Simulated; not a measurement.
# I(V) of V(100) / 4 layers MgO / V(100)

How much leaks through the barrier in V(100) / 4 layers MgO / V(100)?

Main program and level: unnamed code; plane-wave DFT, PBE+D3(BJ), PAW files; relaxation of a short slab with its lowest layers held; PAW set soft_1, in the first sound run; inputs show where later runs differ.

### 1. The starting structure

The cell holds 16 atoms: 8 V, 4 O and 4 Mg. Its edges and angles: a = 3.026 Å, b = 3.026 Å, c = 34.677 Å, α = 90.0°, β = 90.0°, γ = 90.0°. It derives from MgO and V. Vacuum lies along c.

Structure file:

```cif
data_structure
_symmetry_space_group_name_H-M 'P 1'
_symmetry_Int_Tables_number 1
_cell_length_a 3.0260
_cell_length_b 3.0260
_cell_length_c 34.6771
_cell_angle_alpha 90.000
_cell_angle_beta 90.000
_cell_angle_gamma 90.000
_cell_volume 317.53
loop_
_atom_site_label
_atom_site_type_symbol
_atom_site_fract_x
_atom_site_fract_y
_atom_site_fract_z
_atom_site_occupancy
V1 V 0.50000 0.50000 0.17302 1
V2 V 0.00000 0.00000 0.21666 1
V3 V 0.50000 0.50000 0.26029 1
V4 V 0.00000 0.00000 0.30392 1
O5 O 0.00000 0.00000 0.36708 1
Mg6 Mg 0.50000 0.50000 0.36708 1
O7 O 0.50000 0.50000 0.42686 1
Mg8 Mg 0.00000 0.00000 0.42686 1
O9 O 0.00000 0.00000 0.48663 1
Mg10 Mg 0.50000 0.50000 0.48663 1
O11 O 0.50000 0.50000 0.54641 1
Mg12 Mg 0.00000 0.00000 0.54641 1
V13 V 0.50000 0.50000 0.60957 1
V14 V 0.00000 0.00000 0.65320 1
V15 V 0.50000 0.50000 0.69683 1
V16 V 0.00000 0.00000 0.74046 1
```

### 2. Relaxing the junction's middle

The distances at the junction aren't known in advance. A short slab of four layers a side finds them cheaply; its lowest layers are held. D3(BJ) dispersion is added in case the barrier binds weakly; it also acts between the metal's atoms, where it tends to overbind.

Input file input.yaml:

```yaml
crystal:
  lattice:
    - [3.026, 0.0, 0.0]
    - [0.0, 3.026, 0.0]
    - [0.0, 0.0, 34.6770703043]
  atoms:
    - { symbol: V, position: [0.5, 0.5, 0.1730249974] }
    - { symbol: V, position: [0.0, 0.0, 0.2166561343] }
    - { symbol: V, position: [0.5, 0.5, 0.2602872711] }
    - { symbol: V, position: [0.0, 0.0, 0.303918408] }
    - { symbol: O, position: [0.0, 0.0, 0.3670810805] }
    - { symbol: Mg, position: [0.5, 0.5, 0.3670810805] }
    - { symbol: O, position: [0.5, 0.5, 0.4268561939] }
    - { symbol: Mg, position: [0.0, 0.0, 0.4268561939] }
    - { symbol: O, position: [0.0, 0.0, 0.4866313074] }
    - { symbol: Mg, position: [0.5, 0.5, 0.4866313074] }
    - { symbol: O, position: [0.5, 0.5, 0.5464064208] }
    - { symbol: Mg, position: [0.0, 0.0, 0.5464064208] }
    - { symbol: V, position: [0.5, 0.5, 0.6095690933] }
    - { symbol: V, position: [0.0, 0.0, 0.6532002302] }
    - { symbol: V, position: [0.5, 0.5, 0.696831367] }
    - { symbol: V, position: [0.0, 0.0, 0.7404625039] }
kpoints:
  mp_grid: { grid: [8, 8, 1] }
hamiltonian:
  xc: pbe
  dispersion: d3bj
  pseudopotentials: { kind: paw, paw: { folder: soft_1 } }
scf:
  occupations: { method: fermi_dirac, width: 0.1 }
relax:
  f_tol: 0.03
  max_steps: 80
  constraints: [{ sites: [0, 1] }]
output:
  write_potential: true
  write_density: true
  volumetric_format: npy
```

Run with:

```bash
dft run input.yaml --threads 4 --pin off --max-ram 15360MiB --backend cpu --events-out ev --progress --plain --runs-dir out
```

Numbers of over 12 decimals in the logs are rounded to 6 here.

What it wrote:

```text
Warning: crystal.symmetry: narrowed to the stabiliser of the relax constraints — unitary ops 16 → 8; lowered at sites 0, 1, 14, 15 (the operations that carried what is held of a site onto what its image site leaves free; the constrained walk keeps no symmetry that its constraints do not admit)
Engine: dft, x86_64-unknown-linux-gnu
Pseudopotentials: kind: paw
Pseudopotential: V, paw, valence charge 13, recommended cutoff 420 eV (normal), soft_1/V.paw
Pseudopotential: O, paw, valence charge 6, recommended cutoff 420 eV (normal), soft_1/O.paw
Pseudopotential: Mg, paw, valence charge 10, recommended cutoff 420 eV (normal), soft_1/Mg.paw
Functional definition: PBE
  parameter kappa = 0.804
  parameter beta = 0.066725
  exchange = pbe_x(kappa = kappa, mu = beta*pi^2/3)
  correlation = pbe_c(beta = beta)
Crystal: 16 atoms, lattice volume = 317.527 Å³
Basis set: ecut = 420 eV, 6115 PW (Γ), exchange–correlation on 48×48×480 points (8 copies of the dense FFT grid, shifted against one another)
Bands: 101, of which v1, the nominal top of the filled ones, is band 84 counted from 1 (83 counted from 0)
Symmetry: 8 space group operations
k-points: 15 of 64
Non-local potential: V, projectors of the file, l = 0: 3, l = 1: 2, l = 2: 3, l = 3: 1
Non-local potential: O, projectors of the file, l = 0: 2, l = 1: 2, l = 2: 1
Non-local potential: Mg, projectors of the file, l = 0: 3, l = 1: 2, l = 2: 1
PAW form: soft (Blöchl's): semilocal exchange-correlation on the pseudo side does not see the compensation charge
PAW one-centre angular grid: V, 590 points (default); XC on 64 Gauss nodes
PAW one-centre angular grid: O, 110 points (default); XC on 64 Gauss nodes
PAW one-centre angular grid: Mg, 110 points (default); XC on 64 Gauss nodes
Initial density: superposition of atomic densities (neutral atoms: chi_scale 0, normalization atom)
Initial wavefunctions: pseudopotential atomic-orbital guess
Functional: x = pbe(κ = 0.804, μ = 0.219515), c = pbe(β = 0.066725)
SCF iter   1: F=—  HF=-33292.992156 eV  |F-HF|=—  |Δ(HF+E_count)|=         —  Δρ=1.28e-1  dr2=1.70e2  ethr=3.10e-3  ⟨swp⟩=7.7  Hψ=6682  notcnv=0
preconditioner: auto → LDOS  [metal: Δε(μ)=0.081 eV  Ē_g=6.921 eV  σ=0.100 eV  W_gap=0.20  n_scr=86 (ndim 8)  ℏωp=17.7 eV  f_vac=0.334  D(μ)=8.86/eV (n_scr^D=60)  β→1.0]
SCF iter   2: F=—  HF=-33336.384509 eV  |F-HF|=—  |Δ(HF+E_count)|=    4.34e1  Δρ=2.80e-1  dr2=2.93e3  ethr=3.10e-3  ⟨swp⟩=17.5  Hψ=14994  notcnv=0  defer=6  recentre
SCF iter   3: F=—  HF=-33280.421964 eV  |F-HF|=—  |Δ(HF+E_count)|=    5.60e1  Δρ=6.23e-2  dr2=8.36e1  ethr=3.10e-3  ⟨swp⟩=14.0  Hψ=8190  notcnv=0  defer=23
SCF iter   4: F=—  HF=-33280.266869 eV  |F-HF|=—  |Δ(HF+E_count)|=   1.55e-1  Δρ=1.97e-2  dr2=2.39e1  ethr=3.10e-3  ⟨swp⟩=8.4  Hψ=3616  notcnv=0  defer=21
SCF iter   5: F=—  HF=-33279.042386 eV  |F-HF|=—  |Δ(HF+E_count)|=    1.22e0  Δρ=9.60e-3  dr2=8.32e0  ethr=3.10e-3  ⟨swp⟩=4.8  Hψ=2679  notcnv=0  defer=4
SCF iter   6: F=—  HF=-33277.783811 eV  |F-HF|=—  |Δ(HF+E_count)|=    1.26e0  Δρ=1.43e-2  dr2=2.54e0  ethr=3.10e-3  ⟨swp⟩=3.7  Hψ=2369  notcnv=0  defer=1
SCF iter   7: F=—  HF=-33277.055838 eV  |F-HF|=—  |Δ(HF+E_count)|=   7.28e-1  Δρ=8.26e-3  dr2=1.19e0  ethr=1.51e-3  ⟨swp⟩=4.6  Hψ=3192  notcnv=0  defer=3
SCF iter   8: F=—  HF=-33276.987247 eV  |F-HF|=—  |Δ(HF+E_count)|=   6.86e-2  Δρ=3.11e-3  dr2=1.16e-1  ethr=7.09e-4  ⟨swp⟩=3.1  Hψ=2242  notcnv=0  defer=2
SCF iter   9: F=—  HF=-33276.982155 eV  |F-HF|=—  |Δ(HF+E_count)|=   5.09e-3  Δρ=1.86e-3  dr2=4.50e-2  ethr=6.88e-5  ⟨swp⟩=2.1  Hψ=2001  notcnv=0  defer=1
SCF iter  10: F=—  HF=-33276.979917 eV  |F-HF|=—  |Δ(HF+E_count)|=   2.24e-3  Δρ=7.49e-4  dr2=8.80e-3  ethr=2.68e-5  ⟨swp⟩=2.2  Hψ=1951  notcnv=0
SCF iter  11: F=—  HF=-33276.980644 eV  |F-HF|=—  |Δ(HF+E_count)|=   7.27e-4  Δρ=7.19e-4  dr2=5.62e-3  ethr=5.24e-6  ⟨swp⟩=2.7  Hψ=2083  notcnv=0
SCF iter  12: F=—  HF=-33276.980175 eV  |F-HF|=—  |Δ(HF+E_count)|=   4.69e-4  Δρ=2.62e-4  dr2=7.40e-4  ethr=3.34e-6  ⟨swp⟩=1.9  Hψ=1714  notcnv=0
SCF iter  13: F=—  HF=-33276.980098 eV  |F-HF|=—  |Δ(HF+E_count)|=   7.67e-5  Δρ=9.89e-5  dr2=4.60e-5  ethr=4.40e-7  ⟨swp⟩=2.4  Hψ=2103  notcnv=0
SCF iter  14: F=-33276.980087 eV  HF=-33276.980097 eV  |F-HF|=1.01e-5  |Δ(HF+E_count)|=   8.39e-7  Δρ=3.54e-5  dr2=1.22e-5  ethr=1.34e-8  ⟨swp⟩=16.9  Hψ=16174  notcnv=0
SCF 1 converged in 14 iterations: F = -33276.980087 eV  dr2 = 1.22e-5
  greatest PAW one-centre occupation: 1.000 electrons in one spin orbital (limit 2), on the Mg atom at site 7 (counted from 0), in its partial waves of l = 0
relax step   1: F+E_penalty+E_count = -33276.98008735 eV  Δ(F+E_penalty+E_count) = +0.000e0 eV  max|allowed force component| = 1.126e0 eV/Å  Δτ_max = 0.0000 Å  (14 SCF iters, dr2 threshold 2.25e-5 eV, accepted)
Initial density: handed on by an earlier stage of this run
Initial wavefunctions: those handed on with the density
SCF iter   1: F=—  HF=-33277.494509 eV  |F-HF|=—  |Δ(HF+E_count)|=         —  Δρ=2.41e-2  dr2=1.85e1  ethr=3.10e-3  ⟨swp⟩=8.7  Hψ=4673  notcnv=0
preconditioner: auto → LDOS  [metal: Δε(μ)=0.009 eV  Ē_g=6.346 eV  σ=0.100 eV  W_gap=0.02  n_scr=86 (ndim 8)  ℏωp=17.7 eV  f_vac=0.350  D(μ)=16.01/eV (n_scr^D=160)  β→1.0]
SCF iter   2: F=—  HF=-33277.361153 eV  |F-HF|=—  |Δ(HF+E_count)|=   1.33e-1  Δρ=1.64e-2  dr2=3.10e0  ethr=3.10e-3  ⟨swp⟩=2.2  Hψ=1941  notcnv=0
SCF iter   3: F=—  HF=-33277.272241 eV  |F-HF|=—  |Δ(HF+E_count)|=   8.89e-2  Δρ=3.09e-3  dr2=1.24e-1  ethr=1.84e-3  ⟨swp⟩=2.1  Hψ=1997  notcnv=0
SCF iter   4: F=—  HF=-33277.271604 eV  |F-HF|=—  |Δ(HF+E_count)|=   6.37e-4  Δρ=1.26e-3  dr2=2.74e-2  ethr=7.38e-5  ⟨swp⟩=2.1  Hψ=1992  notcnv=0
SCF iter   5: F=—  HF=-33277.271355 eV  |F-HF|=—  |Δ(HF+E_count)|=   2.49e-4  Δρ=3.92e-4  dr2=2.47e-3  ethr=1.63e-5  ⟨swp⟩=2.0  Hψ=1869  notcnv=0
SCF iter   6: F=—  HF=-33277.271373 eV  |F-HF|=—  |Δ(HF+E_count)|=   1.76e-5  Δρ=1.93e-4  dr2=2.13e-4  ethr=1.47e-6  ⟨swp⟩=2.1  Hψ=2041  notcnv=0
SCF iter   7: F=—  HF=-33277.271367 eV  |F-HF|=—  |Δ(HF+E_count)|=   5.87e-6  Δρ=9.23e-5  dr2=8.21e-5  ethr=1.27e-7  ⟨swp⟩=2.9  Hψ=2192  notcnv=0
SCF iter   8: F=-33277.271349 eV  HF=-33277.271370 eV  |F-HF|=2.08e-5  |Δ(HF+E_count)|=   3.06e-6  Δρ=5.52e-5  dr2=2.40e-5  ethr=4.72e-8  ⟨swp⟩=13.9  Hψ=14987  notcnv=0
SCF 2 converged in 8 iterations: F = -33277.271349 eV  dr2 = 2.40e-5
  greatest PAW one-centre occupation: 1.000 electrons in one spin orbital (limit 2), on the Mg atom at site 9 (counted from 0), in its partial waves of l = 0
[...]
SCF iter   4: F=—  HF=-33277.473734 eV  |F-HF|=—  |Δ(HF+E_count)|=   2.66e-2  Δρ=1.95e-3  dr2=4.23e-2  ethr=3.09e-4  ⟨swp⟩=2.3  Hψ=2045  notcnv=0
SCF iter   5: F=—  HF=-33277.473301 eV  |F-HF|=—  |Δ(HF+E_count)|=   4.33e-4  Δρ=5.14e-4  dr2=3.07e-3  ethr=2.52e-5  ⟨swp⟩=2.0  Hψ=1914  notcnv=0
SCF iter   6: F=—  HF=-33277.473389 eV  |F-HF|=—  |Δ(HF+E_count)|=   8.84e-5  Δρ=1.64e-4  dr2=1.65e-4  ethr=1.83e-6  ⟨swp⟩=2.0  Hψ=2018  notcnv=0
SCF iter   7: F=—  HF=-33277.473396 eV  |F-HF|=—  |Δ(HF+E_count)|=   6.36e-6  Δρ=7.53e-5  dr2=4.72e-5  ethr=9.83e-8  ⟨swp⟩=2.9  Hψ=2322  notcnv=0
SCF iter   8: F=—  HF=-33277.473402 eV  |F-HF|=—  |Δ(HF+E_count)|=   6.66e-6  Δρ=7.77e-5  dr2=2.28e-5  ethr=1.30e-8  ⟨swp⟩=13.7  Hψ=15002  notcnv=0
SCF iter   9: F=-33277.473397 eV  HF=-33277.473400 eV  |F-HF|=2.45e-6  |Δ(HF+E_count)|=   2.68e-6  Δρ=2.69e-5  dr2=3.33e-6  ethr=1.30e-8  ⟨swp⟩=12.8  Hψ=13867  notcnv=0
SCF 3 converged in 9 iterations: F = -33277.473397 eV  dr2 = 3.33e-6
relax step   3: F+E_penalty+E_count = -33277.47339719 eV  Δ(F+E_penalty+E_count) = -2.020e-1 eV  max|allowed force component| = 3.559e-1 eV/Å  Δτ_max = 0.1945 Å  (9 SCF iters, dr2 threshold 2.18e-5 eV, accepted)
[...]
relax step   4: F+E_penalty+E_count = -33277.58150958 eV  Δ(F+E_penalty+E_count) = -1.081e-1 eV  max|allowed force component| = 2.328e-1 eV/Å  Δτ_max = 0.2000 Å  (9 SCF iters, dr2 threshold 3.48e-5 eV, accepted)
[...]
relax step   5: F+E_penalty+E_count = -33277.65096401 eV  Δ(F+E_penalty+E_count) = -6.945e-2 eV  max|allowed force component| = 1.330e-1 eV/Å  Δτ_max = 0.1946 Å  (9 SCF iters, dr2 threshold 1.97e-5 eV, accepted)
[...]
relax step   6: F+E_penalty+E_count = -33277.68963405 eV  Δ(F+E_penalty+E_count) = -3.867e-2 eV  max|allowed force component| = 5.439e-2 eV/Å  Δτ_max = 0.1914 Å  (10 SCF iters, dr2 threshold 5.77e-6 eV, accepted)
[...]
relax step   7: F+E_penalty+E_count = -33277.69494092 eV  Δ(F+E_penalty+E_count) = -5.307e-3 eV  max|allowed force component| = 3.204e-2 eV/Å  Δτ_max = 0.1019 Å  (11 SCF iters, accepted)
SCF iter   1: F=—  HF=-33277.696684 eV  |F-HF|=—  |Δ(HF+E_count)|=         —  Δρ=2.25e-3  dr2=1.25e-1  ethr=4.36e-4  ⟨swp⟩=2.1  Hψ=2328  notcnv=0
preconditioner: auto → LDOS  [metal: Δε(μ)=0.023 eV  Ē_g=6.466 eV  σ=0.100 eV  W_gap=0.06  n_scr=86 (ndim 8)  ℏωp=17.7 eV  f_vac=0.372  D(μ)=13.91/eV (n_scr^D=114)  β→1.0]
SCF iter   2: F=—  HF=-33277.694991 eV  |F-HF|=—  |Δ(HF+E_count)|=   1.69e-3  Δρ=1.05e-3  dr2=1.02e-2  ethr=7.41e-5  ⟨swp⟩=1.1  Hψ=1756  notcnv=0
SCF iter   3: F=—  HF=-33277.694920 eV  |F-HF|=—  |Δ(HF+E_count)|=   7.03e-5  Δρ=6.67e-4  dr2=4.01e-3  ethr=6.08e-6  ⟨swp⟩=2.0  Hψ=1767  notcnv=0
SCF iter   4: F=—  HF=-33277.694756 eV  |F-HF|=—  |Δ(HF+E_count)|=   1.64e-4  Δρ=1.38e-4  dr2=1.22e-4  ethr=2.39e-6  ⟨swp⟩=2.0  Hψ=1720  notcnv=0
SCF iter   5: F=—  HF=-33277.694751 eV  |F-HF|=—  |Δ(HF+E_count)|=   4.47e-6  Δρ=5.02e-5  dr2=1.27e-5  ethr=7.29e-8  ⟨swp⟩=2.9  Hψ=2011  notcnv=0
SCF iter   6: F=—  HF=-33277.695094 eV  |F-HF|=—  |Δ(HF+E_count)|=   3.43e-4  Δρ=1.74e-5  dr2=2.09e-6  ethr=7.54e-9  ⟨swp⟩=2.9  Hψ=3080  notcnv=0
SCF iter   7: F=—  HF=-33277.695095 eV  |F-HF|=—  |Δ(HF+E_count)|=   4.34e-7  Δρ=5.95e-6  dr2=3.33e-7  ethr=1.25e-9  ⟨swp⟩=2.1  Hψ=1893  notcnv=0
SCF iter   8: F=-33277.695095 eV  HF=-33277.695095 eV  |F-HF|=3.59e-9  |Δ(HF+E_count)|=   1.40e-7  Δρ=2.26e-6  dr2=6.86e-8  ethr=5.95e-11  ⟨swp⟩=11.3  Hψ=11579  notcnv=0
SCF 8 converged in 8 iterations: F = -33277.695095 eV  dr2 = 6.86e-8
relax step   8: F+E_penalty+E_count = -33277.69509474 eV  Δ(F+E_penalty+E_count) = -1.538e-4 eV  max|allowed force component| = 1.307e-2 eV/Å  Δτ_max = 0.0125 Å  (8 SCF iters, accepted)
NSCF: frozen V_eff on 15 k-points
the band table was solved once a step of the walk had ended and its energy, with any forces and stress, was formed, with the checks that follow a solve (6928 applications of the Hamiltonian). They found nothing against the state; the energy, forces and stress were not computed again (output.eigenvalues in the input reference)
WARN: The output density's exchange-correlation potential varies sharply where the density is thin. Do not read a vacuum level from v_tot or v_xc, or from such a field of the output density. On a cell that repeats whose density bears no net charge and no dipole along the vacuum's axis use v_es (v_loc + v_h of the components); under efield.dipole_correction with no amplitude use v_es + v_field, which holds any externa [...]
SCF converged after 8 iterations
Free energy (F): -33277.695095 eV
Harris-Foulkes:  -33277.695095 eV  (|F-HF|=3.59e-9)
Internal energy: -33277.233700 eV  (E = F + TS)
E sigma→0 (E₀):  -33277.464397 eV
Entropy (-TS):   -0.461395 eV (-28.837 meV/atom)
Fermi energy:    7.029771 eV
--- Per-component energies (eV) ---
  E_band       = -3659.693176
  E_kinetic    = 3332.351954
  E_local      = -276974.961578  (includes V_loc(G=0)·N_el)
  E_nonlocal   = 1643.885363
  E_hartree    = 136026.762896
  E_xc         = -1318.138600
  E_vxc        = -1673.632413  (∫ρ·V_xc dr)
  E_paw        = -10857.141846  (= ΣΔE_a)
  E_vpaw       = -2040.791954  (= ΣTr[D̂ρ^β])
  E_aug_tail   = 0.010935  (compensation charges beyond the density's cutoff)
  E_ewald      = 114876.526554
  E_disp       = -6.529377  (pairwise vdW)
  E_smearing   = -0.461395  (= −TS)
  E_closure    = 0.000000  (closes the sum)
  Σ components = -33277.695095   (vs F -33277.695095, Δ=0.00e0)
--- Forces (eV/Å), atoms counted from 1 ---
  atom   1  V     -0.00000000     0.00000000     1.01083521
  atom   2  V     -0.00000000     0.00000000    -1.02724551
  atom   3  V      0.00000000     0.00000000     0.00506692
  atom   4  V      0.00000000     0.00000000     0.01306568
  atom   5  O     -0.00000000     0.00000000     0.00480211
  atom   6  Mg     0.00000000     0.00000000    -0.00162769
  atom   7  O      0.00000000     0.00000000    -0.00422552
  atom   8  Mg    -0.00000000     0.00000000    -0.00290759
  atom   9  O      0.00000000     0.00000000    -0.00335076
  atom  10  Mg     0.00000000     0.00000000     0.00231321
  atom  11  O     -0.00000000     0.00000000     0.00278604
  atom  12  Mg    -0.00000000     0.00000000     0.00135330
  atom  13  V      0.00000000     0.00000000     0.00782344
  atom  14  V      0.00000000     0.00000000     0.00721821
  atom  15  V     -0.00000000     0.00000000    -0.01174094
  atom  16  V      0.00000000     0.00000000    -0.00426287
  max |Σ_I F_I| component: 9.68e-5 eV/Å
--- Band table (eV; the first three rows and the last of 15) ---
  k-point 0: bands = [... 80 lower, 7.1331, 7.1965, 7.1965, 7.3988, 7.3988, 7.4155, 7.4155, 7.4231, ... 13 higher]
  k-point 1: bands = [... 80 lower, 6.8789, 6.9788, 7.0573, 7.1932, 7.4039, 7.4076, 7.4370, 7.5117, ... 13 higher]
  k-point 2: bands = [... 80 lower, 6.4937, 6.5056, 6.9347, 7.0732, 7.1037, 7.2537, 7.3925, 7.4767, ... 13 higher]
  k-point 14: bands = [... 80 lower, 6.3280, 6.3280, 6.3622, 6.3622, 8.2479, 8.2479, 8.2750, 8.2750, ... 13 higher]
--- Relaxed structure (8 steps of the walk, 8 accepted, 0 SCFs on fresh bases) ---
  F+E_penalty+E_count = -33277.69509474 eV   max|allowed force component| = 1.307e-2 eV/Å
  atoms:
    - { symbol: V, position: [0.5, 0.5, 0.173025] }
    - { symbol: V, position: [0.0, 0.0, 0.216656] }
    - { symbol: V, position: [0.5, 0.5, 0.259505] }
    - { symbol: V, position: [0, 0.0, 0.296106] }
    - { symbol: O, position: [0, 0.0, 0.355321] }
    - { symbol: Mg, position: [0.5, 0.5, 0.353203] }
    - { symbol: O, position: [0.5, 0.5, 0.414242] }
    - { symbol: Mg, position: [0, 0.0, 0.414725] }
    - { symbol: O, position: [0, 0.0, 0.474779] }
    - { symbol: Mg, position: [0.5, 0.5, 0.474280] }
    - { symbol: O, position: [0.5, 0.5, 0.533657] }
    - { symbol: Mg, position: [0, 0.0, 0.535789] }
    - { symbol: V, position: [0.5, 0.5, 0.592680] }
    - { symbol: V, position: [0, 0.0, 0.629088] }
    - { symbol: V, position: [0.5, 0.5, 0.673377] }
    - { symbol: V, position: [0, 0.0, 0.710368] }
```

It took 1.8 min on 4 threads of Intel Xeon Platinum 8375C at 2.90GHz (Ice Lake), shared host; peak memory 1.2 GiB; 6.9 min of CPU time.

This run has no spin polarisation, although V can carry a moment.

Step by step:

```tsv
step	energy less that of the first step (eV)	largest force component (eV/Å)
1	0.0000	1.1263
2	-0.2913	0.5906
3	-0.4933	0.3559
4	-0.6014	0.2328
5	-0.6709	0.1330
6	-0.7095	0.0544
7	-0.7149	0.0320
8	-0.7150	0.0131
```

The atoms that moved most (Å):

```tsv
atom	dx	dy	dz	length
V16	0.000	0.000	-1.044	1.044
V14	0.000	0.000	-0.836	0.836
V15	0.000	0.000	-0.813	0.813
V13	0.000	0.000	-0.586	0.586
Mg6	0.000	0.000	-0.481	0.481
O11	0.000	0.000	-0.442	0.442
O7	0.000	0.000	-0.437	0.437
Mg10	0.000	0.000	-0.428	0.428
```

Final coordinates:

```cif
data_structure
_symmetry_space_group_name_H-M 'P 1'
_symmetry_Int_Tables_number 1
_cell_length_a 3.0260
_cell_length_b 3.0260
_cell_length_c 34.6771
_cell_angle_alpha 90.000
_cell_angle_beta 90.000
_cell_angle_gamma 90.000
_cell_volume 317.53
loop_
_atom_site_label
_atom_site_type_symbol
_atom_site_fract_x
_atom_site_fract_y
_atom_site_fract_z
_atom_site_occupancy
V1 V 0.50000 0.50000 0.17302 1
V2 V 0.00000 0.00000 0.21666 1
V3 V 0.50000 0.50000 0.25950 1
V4 V 0.00000 0.00000 0.29611 1
O5 O 0.00000 0.00000 0.35532 1
Mg6 Mg 0.50000 0.50000 0.35320 1
O7 O 0.50000 0.50000 0.41424 1
Mg8 Mg 0.00000 0.00000 0.41473 1
O9 O 0.00000 0.00000 0.47478 1
Mg10 Mg 0.50000 0.50000 0.47428 1
O11 O 0.50000 0.50000 0.53366 1
Mg12 Mg 0.00000 0.00000 0.53579 1
V13 V 0.50000 0.50000 0.59268 1
V14 V 0.00000 0.00000 0.62909 1
V15 V 0.50000 0.50000 0.67338 1
V16 V 0.00000 0.00000 0.71037 1
```

This step gave:

```
free energy             : -33277.6951 eV
energy at zero smearing : -33277.4644 eV
Fermi energy            : 7.030 eV
```

The largest force component on a free atom ends at 0.013 eV/Å, under the tolerance of 0.03, after 8 steps.

(Part 1 of 2 ends here.)

[Logs are printed without paths, hosts, clocks, repeated set-up lines and the standing remarks that a program may print on its own settings, such as how far it seeks lower states.]

[Hosts, paths, dates, database ids (printed as entryN), source tags and the programs' standing remarks are cut or masked in the printed files.]
